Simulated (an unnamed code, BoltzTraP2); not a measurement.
**K3TeBr (invented, antiperovskite type): band edges, effective masses and transport**

Wanted: the gap, valleys, effective masses and constant-relaxation-time transport of K3TeBr (invented, antiperovskite type).

Main program and level: unnamed code; DFT LDA, scalar-relativistic, plane waves, PAW.

## (1) The structure

The structure is cubic, space group Pm-3m (No. 221). Conventional cell: a = 7.180 Å, b = 7.180 Å, c = 7.180 Å, α = 90.00°, β = 90.00°, γ = 90.00°. Nearest to Te lie 6 K at 3.59 Å. K has 2 Te at 3.59 Å nearest. Farther neighbours and most contacts between anions are not listed.

Structure file:

```cif
data_structure
_symmetry_space_group_name_H-M 'P 1'
_symmetry_Int_Tables_number 1
_cell_length_a 7.1800
_cell_length_b 7.1800
_cell_length_c 7.1800
_cell_angle_alpha 90.000
_cell_angle_beta 90.000
_cell_angle_gamma 90.000
_cell_volume 370.15
loop_
_atom_site_label
_atom_site_type_symbol
_atom_site_fract_x
_atom_site_fract_y
_atom_site_fract_z
_atom_site_occupancy
Br1 Br 0.00000 0.00000 0.00000 1
Te2 Te 0.50000 0.50000 0.50000 1
K3 K 0.50000 0.50000 0.00000 1
K4 K 0.50000 0.00000 0.50000 1
K5 K 0.00000 0.50000 0.50000 1
```

## (2) A first look on a coarse mesh

A coarse mesh with broad smearing shows cheaply whether there is a gap and how far the cell is from rest. The later settings follow from it.

File input.yaml:

```yaml
crystal:
  lattice:
    - [7.18, 0.0, 0.0]
    - [0.0, 7.18, 0.0]
    - [0.0, 0.0, 7.18]
  atoms:
    - { symbol: Br, position: [0.0, 0.0, 0.0] }
    - { symbol: Te, position: [0.5, 0.5, 0.5] }
    - { symbol: K, position: [0.5, 0.5, 0.0] }
    - { symbol: K, position: [0.5, 0.0, 0.5] }
    - { symbol: K, position: [0.0, 0.5, 0.5] }
kpoints:
  mp_grid: { grid: [4, 4, 4] }
hamiltonian:
  xc: lda
scf:
  occupations: { method: gaussian, width: 0.1 }
output:
  forces: true
  stress: true
  eigenvalues: true
```

Launch:

```
dft run input.yaml --threads 4 --pin off --max-ram 9216MiB --backend cpu --events-out ev --progress --plain --runs-dir out
```

Numbers of over 12 decimals in the logs are rounded to 6 here.

What it wrote:

```text
Engine: dft, x86_64-unknown-linux-gnu
Pseudopotentials: kind: paw
Pseudopotential: Br, paw, valence charge 7, recommended cutoff 420 eV (normal), Br.paw
Pseudopotential: Te, paw, valence charge 16, recommended cutoff 420 eV (normal), Te.paw
Pseudopotential: K, paw, valence charge 9, recommended cutoff 420 eV (normal), K.paw
Functional definition: SPW92
  exchange = slater_x
  correlation = pw_c
Crystal: 5 atoms, lattice volume = 370.146 Å³
Basis set: ecut = 420 eV, 7123 PW (Γ)
Bands: 30, of which v1, the nominal top of the filled ones, is band 25 counted from 1 (24 counted from 0)
Symmetry: 48 space group operations
Space group: Pm-3m (ITA 221), of the structure as read, at distance tolerance 7.2e-5 Å
k-points: 10 of 64
Non-local potential: Br, projectors of the file, l = 0: 2, l = 1: 2, l = 2: 2
Non-local potential: Te, projectors of the file, l = 0: 2, l = 1: 2, l = 2: 2, l = 3: 2
Non-local potential: K, projectors of the file, l = 0: 3, l = 1: 2, l = 2: 2
PAW form: soft (Blöchl's): semilocal exchange-correlation on the pseudo side does not see the compensation charge
PAW frozen core: Br, regenerated for the run's functional, and the local potential with it (the file was generated under x = pbe(κ = 0.804, μ = 0.219515), c = pbe(β = 0.066725))
PAW frozen core: Te, regenerated for the run's functional, and the local potential with it (the file was generated under x = pbe(κ = 0.804, μ = 0.219515), c = pbe(β = 0.066725))
PAW frozen core: K, regenerated for the run's functional, and the local potential with it (the file was generated under x = pbe(κ = 0.804, μ = 0.219515), c = pbe(β = 0.066725))
PAW one-centre angular grid: Br, 110 points (default); XC on 64 Gauss nodes
PAW one-centre angular grid: Te, 590 points (default); XC on 64 Gauss nodes
PAW one-centre angular grid: K, 110 points (default); XC on 64 Gauss nodes
Initial density: superposition of atomic densities (neutral atoms: chi_scale 0, normalization atom), corrected by the library's trained network
Initial wavefunctions: pseudopotential atomic-orbital guess
Functional: x = slater, c = lda
SCF iter   1: F=—  HF=-14013.982257 eV  |F-HF|=—  |Δ(HF+E_count)|=         —  Δρ=3.40e-3  dr2=2.86e-2  ethr=1.77e-3  ⟨swp⟩=7.8  Hψ=1543  notcnv=0
preconditioner: auto → Resta (q_TF=auto, 1.954 Å⁻¹)  ε∞=1.8  [insulator: Δε(μ)=1.733 eV  Ē_g=12.418 eV  σ=0.100 eV  W_gap=1.00  n_scr=32 (ndim 8)  ℏωp=11.3 eV  f_vac=0.395  D(μ)=0.00/eV (n_scr^D=0)  ε∞_Penn≈1.8]
SCF iter   2: F=—  HF=-14013.973969 eV  |F-HF|=—  |Δ(HF+E_count)|=   8.29e-3  Δρ=1.61e-3  dr2=3.80e-3  ethr=5.72e-5  ⟨swp⟩=2.4  Hψ=513  notcnv=0  defer=1
SCF iter   3: F=—  HF=-14013.973070 eV  |F-HF|=—  |Δ(HF+E_count)|=   8.99e-4  Δρ=4.44e-4  dr2=4.95e-4  ethr=7.59e-6  ⟨swp⟩=2.0  Hψ=492  notcnv=0  defer=4
SCF iter   4: F=—  HF=-14013.972999 eV  |F-HF|=—  |Δ(HF+E_count)|=   7.15e-5  Δρ=7.74e-5  dr2=2.87e-5  ethr=9.90e-7  ⟨swp⟩=2.0  Hψ=361  notcnv=0  defer=4
SCF iter   5: F=—  HF=-14013.973175 eV  |F-HF|=—  |Δ(HF+E_count)|=   1.76e-4  Δρ=1.93e-5  dr2=2.27e-6  ethr=5.75e-8  ⟨swp⟩=2.0  Hψ=490  notcnv=0  defer=4
SCF iter   6: F=—  HF=-14013.973175 eV  |F-HF|=—  |Δ(HF+E_count)|=   2.48e-8  Δρ=6.92e-6  dr2=3.43e-7  ethr=4.54e-9  ⟨swp⟩=2.0  Hψ=422  notcnv=0  defer=4
SCF iter   7: F=-14013.973175 eV  HF=-14013.973175 eV  |F-HF|=1.68e-9  |Δ(HF+E_count)|=   2.81e-7  Δρ=3.48e-6  dr2=4.13e-8  ethr=2.00e-10  ⟨swp⟩=10.9  Hψ=1526  notcnv=0
SCF 1 converged in 7 iterations: F = -14013.973175 eV  dr2 = 4.13e-8
  greatest PAW one-centre occupation: 0.999 electrons in one spin orbital (limit 2), on the Te atom at site 1 (counted from 0), in its partial waves of l = 2
SCF converged after 7 iterations
Free energy (F): -14013.973175 eV
Harris-Foulkes:  -14013.973175 eV  (|F-HF|=1.68e-9)
Internal energy: -14013.973175 eV  (E = F + TS)
E sigma→0 (E₀):  -14013.973175 eV
Fermi energy:    0.249127 eV
--- Per-component energies (eV) ---
  E_band       = -847.993047
  E_kinetic    = 1070.678922
  E_local      = -5236.536774  (includes V_loc(G=0)·N_el)
  E_nonlocal   = -187.252982
  E_hartree    = 2343.703381
  E_xc         = -779.990419
  E_vxc        = -695.165839  (∫ρ·V_xc dr)
  E_paw        = -8899.169041  (= ΣΔE_a)
  E_vpaw       = -487.126964  (= ΣTr[D̂ρ^β])
  E_aug_tail   = -0.000211  (compensation charges beyond the density's cutoff)
  E_ewald      = -2327.063723
  E_core_change = 1.657672  (= ΣΔE_core)
  E_smearing   = -0.000000  (= −TS)
  E_closure    = -0.000000  (closes the sum)
  Σ components = -14013.973175   (vs F -14013.973175, Δ=0.00e0)
--- Forces (eV/Å), atoms counted from 1 ---
  atom   1  Br     0.00000000    -0.00000000    -0.00000000
  atom   2  Te     0.00000000     0.00000000    -0.00000000
  atom   3  K      0.00000000     0.00000000     0.00000000
  atom   4  K      0.00000000    -0.00000000     0.00000000
  atom   5  K      0.00000000     0.00000000     0.00000000
  max |Σ_I F_I| component: 9.32e-29 eV/Å
--- Stress (GPa, compression-positive) ---
       -1.747801       0.000000       0.000000
       -0.000000      -1.747801       0.000000
        0.000000       0.000000      -1.747801
  P = ⅓ Tr σ = -1.7478 GPa (-17.478 kbar)
--- Band table (eV; the first three rows and the last of 10) ---
  k-point 0: bands = [... 21 lower, -1.1791, -0.5793, -0.5793, -0.5793, 1.0700, 3.0296, 3.0296, 3.8944, ... 1 higher]
  k-point 1: bands = [... 21 lower, -1.1708, -0.8165, -0.5987, -0.5987, 1.4270, 2.9649, 3.2435, 3.8806, ... 1 higher]
  k-point 2: bands = [... 21 lower, -1.1620, -1.0152, -0.6185, -0.6185, 2.0462, 2.3846, 3.8491, 3.8679, ... 1 higher]
  k-point 9: bands = [... 21 lower, -1.2038, -1.0151, -1.0151, -1.0151, 3.3439, 3.3439, 3.3439, 3.5464, ... 1 higher]
```

Elapsed: 0.75 s, on 4 threads of AMD EPYC 9R45, shared host; peak memory 0.69 GiB; 2.5 s of CPU time.

Numbers from this step:

| Item | Value |
| --- | --- |
| free energy | -14013.9732 eV |
| pressure | -1.748 GPa |
| energy per atom | -2802.7946 eV |
| volume per atom | 74.03 Å³ |
| VBM k | 0, 0, 0 |
| CBM k | 0, 0, 0 |
| gap on the ground-state mesh | 1.649 eV |
| direct gap on the ground-state mesh | 1.649 eV |

The cell starts stretched (-1.7 GPa), and the mesh shows a gap of 1.65 eV.

## (3) Relaxing the structure

Gaps and masses hang on the geometry, which is therefore relaxed at this level first.

input.yaml: that of step 2 with these lines changed.

```diff
@@ -16,3 +16,3 @@
 scf:
-  occupations: { method: gaussian, width: 0.1 }
+  occupations: { method: gaussian, width: 0.02 }
 output:
@@ -21 +21,6 @@
   eigenvalues: true
+relax:
+  adjacent_minimum: "off"
+  f_tol: 0.005
+  max_steps: 80
+  cell: { stress_tol: 0.05 }
```

What it wrote:

```text
[...]
Crystal: 5 atoms, lattice volume = 370.146 Å³
Basis set: ecut = 420 eV, 7123 PW (Γ)
Bands: 30, of which v1, the nominal top of the filled ones, is band 25 counted from 1 (24 counted from 0)
Symmetry: 48 space group operations
[...]
k-points: 10 of 64
[...]
SCF iter   1: F=—  HF=-14013.982263 eV  |F-HF|=—  |Δ(HF+E_count)|=         —  Δρ=3.40e-3  dr2=2.86e-2  ethr=1.77e-3  ⟨swp⟩=8.6  Hψ=1626  notcnv=0
[...]
SCF iter   7: F=-14013.973175 eV  HF=-14013.973175 eV  |F-HF|=1.54e-9  |Δ(HF+E_count)|=   2.77e-7  Δρ=3.46e-6  dr2=4.10e-8  ethr=2.00e-10  ⟨swp⟩=11.2  Hψ=1507  notcnv=0
SCF 1 converged in 7 iterations: F = -14013.973175 eV  dr2 = 4.10e-8
[...]
relax step   1: F+E_penalty+E_count = -14013.97317494 eV  Δ(F+E_penalty+E_count) = +0.000e0 eV  max|allowed force component| = 2.998e-29 eV/Å  Δτ_max = 0.0000 Å  P = -1.748 GPa  Ω = 370.146 Å³  (7 SCF iters, dr2 threshold 1.00e-7 eV, accepted)
Crystal: 5 atoms, lattice volume = 349.422 Å³
Basis set: ecut = 420 eV, 6859 PW (Γ)
[...]
iter 1 solved again at ethr=4.25e-5 eV; its pass at ethr=3.10e-3 eV (dr2=2.12e-2 eV) is discarded
[...]
SCF iter   6: F=-14014.195660 eV  HF=-14014.195660 eV  |F-HF|=1.40e-7  |Δ(HF+E_count)|=   1.25e-6  Δρ=6.29e-6  dr2=3.96e-7  ethr=1.00e-9  ⟨swp⟩=7.0  Hψ=1613  notcnv=0
SCF 2 converged in 6 iterations: F = -14014.195660 eV  dr2 = 3.96e-7
relax step   2: F+E_penalty+E_count = -14014.19565965 eV  Δ(F+E_penalty+E_count) = -2.225e-1 eV  max|allowed force component| = 1.653e-29 eV/Å  Δτ_max = 0.0000 Å  P = -1.671 GPa  Ω = 349.422 Å³  energy of the carried Pulay correction = +8.322e-4 eV  (6 SCF iters, dr2 threshold 5.00e-7 eV, accepted)
Crystal: 5 atoms, lattice volume = 299.874 Å³
Basis set: ecut = 420 eV, 5887 PW (Γ)
[...]
SCF iter   7: F=-14014.652978 eV  HF=-14014.652978 eV  |F-HF|=1.29e-7  |Δ(HF+E_count)|=   6.91e-8  Δρ=3.99e-6  dr2=6.54e-8  ethr=1.00e-9  ⟨swp⟩=11.6  Hψ=1581  notcnv=0
SCF 3 converged in 7 iterations: F = -14014.652978 eV  dr2 = 6.54e-8
relax step   3: F+E_penalty+E_count = -14014.65297765 eV  Δ(F+E_penalty+E_count) = -4.573e-1 eV  max|allowed force component| = 1.420e-29 eV/Å  Δτ_max = 0.0000 Å  P = -1.177 GPa  Ω = 299.874 Å³  energy of the carried Pulay correction = +3.031e-3 eV  (7 SCF iters, dr2 threshold 5.00e-7 eV, accepted)
[...]
relax step   4: F+E_penalty+E_count = -14014.83674825 eV  Δ(F+E_penalty+E_count) = -1.838e-1 eV  max|allowed force component| = 9.598e-30 eV/Å  Δτ_max = 0.0000 Å  P = +0.068 GPa  Ω = 255.246 Å³  energy of the carried Pulay correction = +5.311e-3 eV  (7 SCF iters, dr2 threshold 5.00e-7 eV, accepted)
[...]
relax step   5: F+E_penalty+E_count = -14014.83694284 eV  Δ(F+E_penalty+E_count) = -1.946e-4 eV  max|allowed force component| = 8.973e-29 eV/Å  Δτ_max = 0.0000 Å  P = -0.020 GPa  Ω = 257.341 Å³  energy of the carried Pulay correction = +5.197e-3 eV  (6 SCF iters, dr2 threshold 1.16e-8 eV, accepted)
[...]
SCF iter   5: F=-14014.834164 eV  HF=-14014.834164 eV  |F-HF|=1.64e-11  |Δ(HF+E_count)|=  1.09e-11  Δρ=1.31e-7  dr2=1.88e-11  ethr=1.00e-12  ⟨swp⟩=6.3  Hψ=1339  notcnv=0
SCF 6 converged in 5 iterations: F = -14014.834164 eV  dr2 = 1.88e-11
relax step   6: F+E_penalty+E_count = -14014.83416405 eV  Δ(F+E_penalty+E_count) = +2.779e-3 eV  max|allowed force component| = 1.783e-29 eV/Å  Δτ_max = 0.0000 Å  P = -0.028 GPa  Ω = 257.341 Å³  stress off target by 2.77e-2 GPa  SCF on the basis re-selected at this cell (its energy is not comparable with the rows above)  (5 SCF iters)
basis re-selected at this cell: Δ(F+E_penalty+E_count) = +2.779e-3 eV, ΔP = -0.007 GPa vs the last step (what re-selecting the basis moved, of the pressure what is left beyond the Pulay correction that the steps carried, after the strain that the cell walked since its last selection, with what the two solves' SCF thresholds leave and, on support functions, any second-order correction that the steps lacked; it is no measure of the basis error at this ecutwfc). The dense FFT grid was sized anew with the basis: this SCF ran on 45×45×45 points, the steps before it on 48×48×48, so part of this shift can come from that change (see relax.cell in the input reference). [rest of the remark cut]
SCF converged after 5 iterations
Free energy (F): -14014.834164 eV
[...]
Internal energy: -14014.834164 eV  (E = F + TS)
E sigma→0 (E₀):  -14014.834164 eV
Fermi energy:    1.944521 eV
[...]
--- Stress (GPa, compression-positive) ---
       -0.027670      -0.000000       0.000000
       -0.000000      -0.027670      -0.000000
        0.000000      -0.000000      -0.027670
  P = ⅓ Tr σ = -0.0277 GPa (-0.277 kbar)
--- Band table (eV; the first three rows and the last of 10) ---
  k-point 0: bands = [... 21 lower, -0.1137, 1.1179, 1.1179, 1.1179, 2.7709, 4.8612, 4.8612, 5.4864, ... 1 higher]
  k-point 1: bands = [... 21 lower, -0.1057, 0.6576, 1.0668, 1.0668, 3.2770, 4.9714, 5.1327, 5.6006, ... 1 higher]
  k-point 2: bands = [... 21 lower, -0.0971, 0.2857, 1.0169, 1.0169, 4.2140, 4.3275, 5.6362, 5.7493, ... 1 higher]
  k-point 9: bands = [... 21 lower, -0.1768, 0.2315, 0.2315, 0.2315, 5.4901, 5.5219, 5.5219, 5.5219, ... 1 higher]
--- Relaxed structure (5 steps of the walk, 5 accepted, 1 SCFs on fresh bases) ---
  F+E_penalty+E_count = -14014.83416405 eV   max|allowed force component| = 1.783e-29 eV/Å   (the final SCF, on the basis selected at the relaxed cell)
  cell:  # Å, volume = 257.3413 Å³
    - [6.360674, 0, 0]
    - [0, 6.360674, 0]
    - [0, 0, 6.360674]
  atoms:
    - { symbol: Br, position: [0, 0, 0] }
    - { symbol: Te, position: [0.500000, 0.500000, 0.500000] }
    - { symbol: K, position: [0.500000, 0.500000, 0] }
    - { symbol: K, position: [0.500000, 0, 0.500000] }
    - { symbol: K, position: [0, 0.500000, 0.500000] }
```

The job ended after 4.4 s (4 threads; peak memory 0.72 GiB).

Relaxation path:

```csv
step,energy less that of the first step (eV),largest force component (eV/Å),pressure (GPa),volume (Å³)
1,0.0000,0.0000,-1.75,370.15
2,-0.2225,0.0000,-1.67,349.42
3,-0.6798,0.0000,-1.18,299.87
4,-0.8636,0.0000,0.07,255.25
5,-0.8638,0.0000,-0.02,257.34
6*,-0.8610,0.0000,-0.03,257.34
```

Relaxation steps marked * repeat the geometry before them on a plane-wave basis chosen anew for their cell, so energy and pressure can jump there.

The run keeps the 48 symmetry operations that it works with, so distortions that break them were not tested.

```csv
"conventional cell, symmetrised",before,after,change
a (Å),7.180,6.361,-11.4 %
b (Å),7.180,6.361,-11.4 %
c (Å),7.180,6.361,-11.4 %
volume (Å³/atom),74.03,51.47,-30.5 %
```

The relaxed structure:

```xyz
5
Lattice="6.3607 0.0000 0.0000 0.0000 6.3607 0.0000 0.0000 0.0000 6.3607" Properties=species:S:1:pos:R:3 pbc="T T T"
Br    0.0000    0.0000    0.0000
Te    3.1803    3.1803    3.1803
K     3.1803    3.1803    0.0000
K     3.1803    0.0000    3.1803
K     0.0000    3.1803    3.1803
```

This step gave:

| Property | Result |
| --- | --- |
| free energy | -14014.8342 eV |
| pressure | -0.02767 GPa |
| energy per atom | -2802.9668 eV |
| volume per atom | 51.47 Å³ |
| gap on the ground-state mesh | 1.653 eV |
| direct gap on the ground-state mesh | 1.653 eV |

The relaxation ends with a pressure of -0.03 GPa.

## (4) Relaxation

This relaxation starts from the cell in which the run before ended, with a plane-wave basis chosen for that cell.

input.yaml: that of step 3 with these lines changed.

```diff
@@ -2,5 +2,5 @@
   lattice:
-    - [7.18, 0.0, 0.0]
-    - [0.0, 7.18, 0.0]
-    - [0.0, 0.0, 7.18]
+    - [6.3606740764, 0.0, 0.0]
+    - [0.0, 6.3606740764, 0.0]
+    - [0.0, 0.0, 6.3606740764]
   atoms:
@@ -21,2 +21,6 @@
   eigenvalues: true
+  write_density: true
+  write_potential: true
+  elf: true
+  volumetric_format: npy
 relax:
```

What it wrote:

```text
[...]
Crystal: 5 atoms, lattice volume = 257.341 Å³
Basis set: ecut = 420 eV, 4945 PW (Γ)
Bands: 30, of which v1, the nominal top of the filled ones, is band 25 counted from 1 (24 counted from 0)
Symmetry: 48 space group operations
[...]
k-points: 10 of 64
[...]
cell:  # Å, volume = 257.3413 Å³
    - [6.3606740764, 0.0, 0.0]
    - [0.0, 6.3606740764, 0.0]
    - [0.0, 0.0, 6.3606740764]
  atoms:
    - { symbol: Br, position: [0.0, 0.0, 0.0] }
    - { symbol: Te, position: [0.500000, 0.500000, 0.500000] }
    - { symbol: K, position: [0.500000, 0.500000, 0.0] }
    - { symbol: K, position: [0.500000, 0.0, 0.500000] }
    - { symbol: K, position: [0.0, 0.500000, 0.500000] }
[key lines of the parts left out:]
SCF converged after 5 iterations
Free energy (F): -14014.834164 eV
Fermi energy:    1.944522 eV
P = ⅓ Tr σ = -0.0277 GPa (-0.277 kbar)
```

Run time: 1.3 s. Hardware: 4 threads; peak memory 0.64 GiB; 4.5 s of CPU time.

Little changed from the start: no atom moved by 0.005 Å and no cell edge by 0.1 %.

## (5) Tight relaxation

The runs that follow take small differences, which need a base closer to rest than an ordinary relaxation gives.

input.yaml, the sections that differ from step 4:

```yaml
scf:
  occupations: { method: fixed }
output:
  forces: true
  stress: true
  eigenvalues: true
relax:
  adjacent_minimum: "off"
  f_tol: 0.001
  max_steps: 60
  cell: { stress_tol: 0.01 }
# crystal, kpoints, hamiltonian: as in step 4
```

What it wrote:

```text
[...]
Crystal: 5 atoms, lattice volume = 257.341 Å³
Basis set: ecut = 420 eV, 4945 PW (Γ)
Bands: 30, of which v1, the nominal top of the filled ones, is band 25 counted from 1 (24 counted from 0)
Symmetry: 48 space group operations
[...]
k-points: 10 of 64
[...]
--- Relaxed structure (3 steps of the walk, 3 accepted, 1 SCFs on fresh bases) ---
[...]
cell:  # Å, volume = 256.6756 Å³
    - [6.355185, 0, 0]
    - [0, 6.355185, 0.0]
    - [0, 0.0, 6.355185]
  atoms:
    - { symbol: Br, position: [0, 0, 0] }
    - { symbol: Te, position: [0.5, 0.5, 0.5] }
    - { symbol: K, position: [0.5, 0.5, 0] }
    - { symbol: K, position: [0.5, 0, 0.5] }
    - { symbol: K, position: [0, 0.5, 0.5] }
[key lines of the parts left out:]
SCF converged after 5 iterations
Free energy (F): -14014.834215 eV
Fermi energy:    1.134064 eV
P = ⅓ Tr σ = -0.0000 GPa (-0.000 kbar)
```

Elapsed: 2.2 s, on 4 threads; peak memory 0.63 GiB.

Little changed from the start: no atom moved by 0.005 Å and no cell edge by 0.1 %.

This step gave:

| Property | Result |
| --- | --- |
| pressure | -1.42e-5 GPa |
| volume per atom | 51.34 Å³ |
| gap on the ground-state mesh | 1.652 eV |
| direct gap on the ground-state mesh | 1.652 eV |

(Part 1 of 2 ends here.)

[Launcher and loader lines and one remark on files are left out of these logs.]

[Logs are printed without paths, hosts, clocks, repeated set-up lines and the standing remarks that a program may print on its own settings, such as how far it seeks lower states.]

[Hosts, paths, dates, database ids (printed as entryN), source tags and the programs' standing remarks are cut or masked in the printed files.]
